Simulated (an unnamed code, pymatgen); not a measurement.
# SrVS₃: diffraction from a script

Aim: the powder lines of SrVS3, from the structure by a short script. The structure is made up (other elements in a known structure type) and was relaxed with DFT (PBE) in that symmetry; it need not be stable.

Library: pymatgen 2026.9.24; kinematic powder X-ray diffraction, neutral independent atoms without anomalous dispersion, Lorentz-polarisation factor of an unpolarised beam without monochromator. For the neutron runs: kinematic powder neutron diffraction, constant wavelength, bound coherent scattering lengths of natural elements, Lorentz factor 1/(sin² θ cos θ), nuclear scattering alone.

## Run 1: Cu Kα1 X-rays, λ = 1.54056 Å

run.py:

```python
from pymatgen.analysis.diffraction.xrd import XRDCalculator
from pymatgen.core import Lattice, Structure

s = Structure.from_spacegroup(
    "Pm-3m", Lattice.cubic(4.68044),
    ["Sr", "V", "S"],
    [[0.5, 0.5, 0.5],
     [0, 0, 0],
     [0, 0, 0.5]], tol=1e-3)
print(s.composition.formula, "|", len(s), "sites | density %.3f g/cm^3" % s.density)
calc = XRDCalculator(wavelength="CuKa1")
pat = calc.get_pattern(s, two_theta_range=(0, 80))
from math import pi
print("  2theta        Q        d        I  hkl")
for tt, d, i, hkls in zip(pat.x, pat.d_hkls, pat.y, pat.hkls):
    if i >= 2:
        print(f"{tt:8.3f} {2 * pi / d:8.4f} {d:8.4f} {i:8.2f}  " + " ".join("(" + " ".join(map(str, h["hkl"])) + ")x%d" % h["multiplicity"] for h in hkls))
```

```console
$ python run.py
```

```text
Sr1 V1 S3 | 5 sites | density 3.802 g/cm^3
  2theta        Q        d        I  hkl
  26.917   1.8985   3.3096   100.00  (1 1 0)x12
  33.124   2.3252   2.7023    66.52  (1 1 1)x8
  38.434   2.6849   2.3402    96.74  (2 0 0)x6
  47.547   3.2883   1.9108    41.96  (2 1 1)x24
  55.483   3.7970   1.6548    61.55  (2 2 0)x12
  62.722   4.2452   1.4801    17.84  (3 1 0)x24
  66.163   4.4524   1.4112    24.71  (3 1 1)x24
  69.515   4.6503   1.3511    20.42  (2 2 2)x8
  76.017   5.0229   1.2509    19.92  (3 2 1)x48
```

Time and hardware: 1.3 s on 4 threads of Arm Neoverse V2 (shared host), peak memory 0.16 GiB.

9 lines are printed; the strongest is 110 at 26.92° (d = 3.310 Å).

## Run 2: neutrons of λ = 1.494 Å

Contents of sample.cif:

```cif
data_sample
_cell_length_a 4.68044
_cell_length_b 4.68044
_cell_length_c 4.68044
_cell_angle_alpha 90.0000
_cell_angle_beta 90.0000
_cell_angle_gamma 90.0000
_space_group_name_H-M_alt 'Pm-3m'
_space_group_IT_number 221
loop_
_space_group_symop_operation_xyz
  'x,y,z'
  '-x,-y,-z'
  '-y,x,z'
  'y,-x,-z'
  '-x,-y,z'
  'x,y,-z'
  'y,-x,z'
  '-y,x,-z'
  'x,-y,-z'
  '-x,y,z'
  '-y,-x,-z'
  'y,x,z'
  '-x,y,-z'
  'x,-y,z'
  'y,x,-z'
  '-y,-x,z'
  'z,x,y'
  '-z,-x,-y'
  'z,-y,x'
  '-z,y,-x'
  'z,-x,-y'
  '-z,x,y'
  'z,y,-x'
  '-z,-y,x'
  '-z,x,-y'
  'z,-x,y'
  '-z,-y,-x'
  'z,y,x'
  '-z,-x,y'
  'z,x,-y'
  '-z,y,x'
  'z,-y,-x'
  'y,z,x'
  '-y,-z,-x'
  'x,z,-y'
  '-x,-z,y'
  '-y,z,-x'
  'y,-z,x'
  '-x,z,y'
  'x,-z,-y'
  '-y,-z,x'
  'y,z,-x'
  '-x,-z,-y'
  'x,z,y'
  'y,-z,-x'
  '-y,z,x'
  'x,-z,y'
  '-x,z,-y'
loop_
_atom_site_label
_atom_site_type_symbol
_atom_site_fract_x
_atom_site_fract_y
_atom_site_fract_z
_atom_site_occupancy
  Sr1 Sr 0.500000 0.500000 0.500000 1
  V1 V 0.000000 0.000000 0.000000 1
  S1 S 0.000000 0.000000 0.500000 1
```

File run.py:

```python
from pymatgen.analysis.diffraction.neutron import NDCalculator
from pymatgen.io.cif import CifParser

s = CifParser("sample.cif", occupancy_tolerance=1.01).parse_structures(primitive=False)[0]
print(s.composition.formula, "|", len(s), "sites | density %.3f g/cm^3" % s.density)
calc = NDCalculator(wavelength=1.494, debye_waller_factors={"Sr": 1.22, "V": 1.36, "S": 1.67})
pat = calc.get_pattern(s, two_theta_range=(10, 80))
print("two_theta,d_spacing,intensity,reflections")
for tt, d, i, hkls in zip(pat.x, pat.d_hkls, pat.y, pat.hkls):
    if i < 1:
        continue
    print(f"{tt:.3f},{d:.4f},{i:.2f}," + " ".join("(" + " ".join(map(str, h["hkl"])) + ")x%d" % h["multiplicity"] for h in hkls))
```

```console
$ python run.py
```

```text
Sr1 V1 S3 | 5 sites | density 3.802 g/cm^3
two_theta,d_spacing,intensity,reflections
18.367,4.6804,19.34,(1 0 0)x6
26.089,3.3096,13.33,(1 1 0)x12
32.095,2.7023,100.00,(1 1 1)x8
37.229,2.3402,49.98,(2 0 0)x6
41.817,2.0932,14.98,(2 1 0)x24
46.026,1.9108,8.68,(2 1 1)x24
53.669,1.6548,46.43,(2 2 0)x12
57.214,1.5601,10.14,(3 0 0)x6 (2 2 1)x24
60.623,1.4801,5.12,(3 1 0)x24
63.921,1.4112,70.98,(3 1 1)x24
67.129,1.3511,19.33,(2 2 2)x8
70.262,1.2981,5.51,(3 2 0)x24
73.335,1.2509,7.25,(3 2 1)x48
79.345,1.1701,10.30,(4 0 0)x6
```

Run time: 1.3 s on 4 threads of Arm Neoverse V2, with other jobs on the host, peak memory 0.16 GiB.

14 lines are printed; the strongest is 111 at 32.09° (d = 2.702 Å).

**Reading.** The cell of run 1 is cubic, Pm-3m. In the true structure no condition holds for general hkl: the lattice is primitive. The space group sets no further condition on zones or rows. Absences alone leave P23, Pm-3, P432, P-43m and Pm-3m; intensities must choose among them. Among the listed lines only 111 and 311 break h+k+l=2n, so the primitive lattice rests on few lines. The listed lines don't settle it: they also obey conditions that the true group lacks (for one, 0kl: k+l=2n), since the lines that break them are weak, overlapped or out of range. Groups such as Pn-3, Pn-3m, P2_13 and P4_232, each with conditions of its own, can't be excluded from this list.

[Logs are printed without paths, hosts, clocks, repeated set-up lines and the standing remarks that a program may print on its own settings, such as how far it seeks lower states.]

[A formula made up here can match a known compound.]
